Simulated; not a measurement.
# Stack of 1T-CaBr2 under antimonene, upper layer turned by 180° in a perpendicular field, part 3 of 3

Aim: how the stack of 1T-CaBr2 under antimonene, upper layer turned by 180° screens a field along its normal, and what the field does to its bands. A positive field points along +c.

Plane-wave DFT, PBE-D3(BJ), built-in PAW.

So far, gap along the path (eV): step 3 (atoms held, field 0, start network) 1.40; step 4 (field 0.1 V/Å) 1.40.

## (5) Single point, field -0.1 V/Å

input.yaml

```yaml
crystal:
  lattice:
    - [4.1356484521, 0.0, 0.0]
    - [-2.067824226, 3.5815766206, 0.0]
    - [0.0, 0.0, 26.0644843386]
  atoms:
    - { symbol: Br, position: [0.6666666667, 0.3333333333, 0.3452974509] }
    - { symbol: Ca, position: [0.0, 0.0, 0.407289282] }
    - { symbol: Br, position: [0.3333333333, 0.6666666667, 0.4690699338] }
    - { symbol: Sb, position: [0.6666666667, 0.3333333333, 0.5924909729] }
    - { symbol: Sb, position: [0.0, 0.0, 0.6547025491] }
kpoints:
  mp_grid: { grid: [12, 12, 1] }
  band_path:
    path: [[0, 0, 0], [0.5, 0, 0], [0.33333333, 0.33333333, 0], [0, 0, 0]]
    npoints: 16
hamiltonian:
  xc: pbe
  dispersion: d3bj
scf:
  occupations: { method: fermi_dirac, width: 0.02585 }
  convergence: { dr2_threshold: 1.0e-10 }
efield:
  axis: 3
  dipole_correction: true
  ramp_position: 0.9651
  ramp_width: 0.0771
  amplitude: -0.1
output:
  write_potential: true
  write_density: true
  volumetric_format: npy
```

Started as:

```console
> dft run input.yaml --threads 2 --pin off --max-ram 4096MiB --backend cpu --events-out ev --progress --plain --runs-dir out
```

Numbers of over 12 decimals in the logs are rounded to 6 here.

Output:

```text
[...]
Crystal: 5 atoms, lattice volume = 386.071 Å³
Basis set: ecut = 420 eV, 7431 PW (Γ)
Bands: 33, of which v1, the nominal top of the filled ones, is band 27 counted from 1 (26 counted from 0)
Symmetry: 6 space group operations
[...]
k-points: 19 of 144 (time reversal used)
[...]
k-point 0: bands = [... 23 lower, -3.0064, -0.6237, -0.2886, -0.2886, 1.3097, 2.5125, 2.5125, 2.6047, ... 2 higher]
  k-point 1: bands = [... 23 lower, -3.0473, -0.9849, -0.5914, -0.4537, 1.7929, 2.4110, 2.6301, 2.6736, ... 2 higher]
  k-point 2: bands = [... 23 lower, -3.1546, -1.9864, -0.8216, -0.5761, 1.5507, 2.4319, 2.9618, 2.9830, ... 2 higher]
  k-point 18: bands = [... 23 lower, -3.6393, -3.5176, -2.0003, -1.9841, 1.3741, 2.9889, 3.1337, 3.1897, ... 2 higher]
[key lines of the parts left out:]
SCF converged after 12 iterations
Free energy (F): -20359.419012 eV
Fermi energy:    0.405084 eV
Dipole field:    D = -0.041478 V/Å  (p = -0.088496 e·Å, saw-weighted, corrected)
```

Wall time 54 s (2 threads of AMD EPYC (Zen 3), shared host); peak memory 0.69 GiB; 1.8 min of CPU time.

The dipole is -0.0885 e·Å, -0.0720 e·Å from its value without field, and the gap 1.405 eV.

## (6) Response, atoms held

This step: plane-wave DFT, PBE-D3(BJ), built-in PAW; response to a field along the normal, atoms held.

The dipoles give the slope, and the difference of two potentials shows where the field is screened.

This step gave:

| Quantity | Value |
| --- | --- |
| equivalent conductor thickness p/(ε₀AE) | 8.793 Å |
| distance between the outer atoms | 8.064 Å |

Dipole of the cell against applied field:

```
applied field (V/Å)  dipole of the cell (e·Å)
            -0.1000                   -0.0885
             0.0000                   -0.0165
             0.1000                    0.0555
```

Local field over the applied field, running mean. From the potentials at -0.1 and 0.1 V/Å; running mean over 2.8 Å. The local field over applied field by z:

z (Å), local field over applied field and a bar:
```
        5      0.997 ##############################
        6      0.973 #############################
        7      0.829 #########################
        8      0.546 ################
        9      0.309 #########
       10      0.239 ######
       11      0.235 ######
       12      0.252 #######
       13      0.320 #########
       14      0.317 #########
       15      0.175 ####
       16      0.031 
       17      0.082 ##
       18      0.348 ##########
       19      0.671 ####################
       20      0.906 ###########################
       21      0.983 ##############################
       22      0.997 ##############################
```

Electrons, planar mean, per unit field. The induced electron density by z:

```
z (Å)  induced electron density (e/Å³ per V/Å)
  4.5                                   2.0e-6
  5.0                                   7.4e-6
  5.5                                   2.6e-5
  6.0                                   9.1e-5
  6.5                                   2.9e-4
  7.0                                   8.4e-4
  7.5                                  0.00208
  8.0                                  0.00343
  8.5                                  0.00210
  9.0                                   5.4e-4
  9.5                                  -4.6e-4
 10.0                                 -0.00138
 10.5                                  -2.1e-4
 11.0                                   9.6e-4
 11.5                                  0.00110
 12.0                                  -1.0e-4
 12.5                                 -0.00102
 13.0                                 -0.00222
 13.5                                  -8.2e-4
 14.0                                  0.00154
 14.5                                  0.00226
 15.0                                  0.00126
 15.5                                   9.8e-4
 16.0                                   2.1e-4
 16.5                                  -2.6e-4
 17.0                                  -8.4e-4
 17.5                                 -0.00109
 18.0                                 -0.00264
 18.5                                 -0.00304
 19.0                                 -0.00195
 19.5                                  -9.6e-4
 20.0                                  -4.3e-4
 20.5                                  -1.8e-4
 21.0                                  -7.1e-5
 21.5                                  -2.7e-5
 22.0                                  -1.0e-5
```

The smaller of the gaps on the path and on the k-mesh, counted as 0 under 0.03 eV. The gap stays at 1.40 eV for applied field from -0.1 to 0.1 V/Å.

By hand: between -0.1 and 0.1 V/Å the dipole changes by 0.1439 e·Å, a slope of 0.7197 e·Å²/V. A perfect conductor of thickness t has p = ε₀AEt, so t = 180.95 × 0.7197 / 14.812 = 8.79 Å (e/ε₀ = 180.95 V·Å, A in Å²).

The induced dipole is that of a conductor 8.79 Å thick.

## (7) Summary of results

| Item | Value |
| --- | --- |
| gap without field | 1.40 eV |
| ionisation energy, upper face | 4.92 eV |
| electron affinity, upper face | 3.52 eV |
| step between the vacuum levels | 0.202 eV |
| equivalent conductor thickness, atoms held | 8.79 Å |

The induced dipole equals that of a perfect conductor 8.79 Å thick, while the outer atoms lie 8.06 Å apart; an out-of-plane ε follows only once a thickness t is chosen, by 1 − 1/ε = 8.79 Å / t. The two faces differ: the vacuum level above lies 0.20 eV higher than the one below. The gap stays within 0.01 eV of 1.40 eV over the fields run, up to 0.1 V/Å in size. Semilocal functionals give gaps that are too small, and excitons are not included. Spin-orbit coupling is left out, which matters for the bands of elements this heavy.

[Logs are printed without paths, hosts, clocks, repeated set-up lines and the standing remarks that a program may print on its own settings, such as how far it seeks lower states.]

[Hosts, paths, dates, database ids (printed as entryN), source tags and the programs' standing remarks are cut or masked in the printed files.]

[Maps of the electrostatic potential energy from the program leave out the sawtooth potential of an applied field or a dipole correction, so their vacuum need not be flat; planar profiles and work functions include it.]
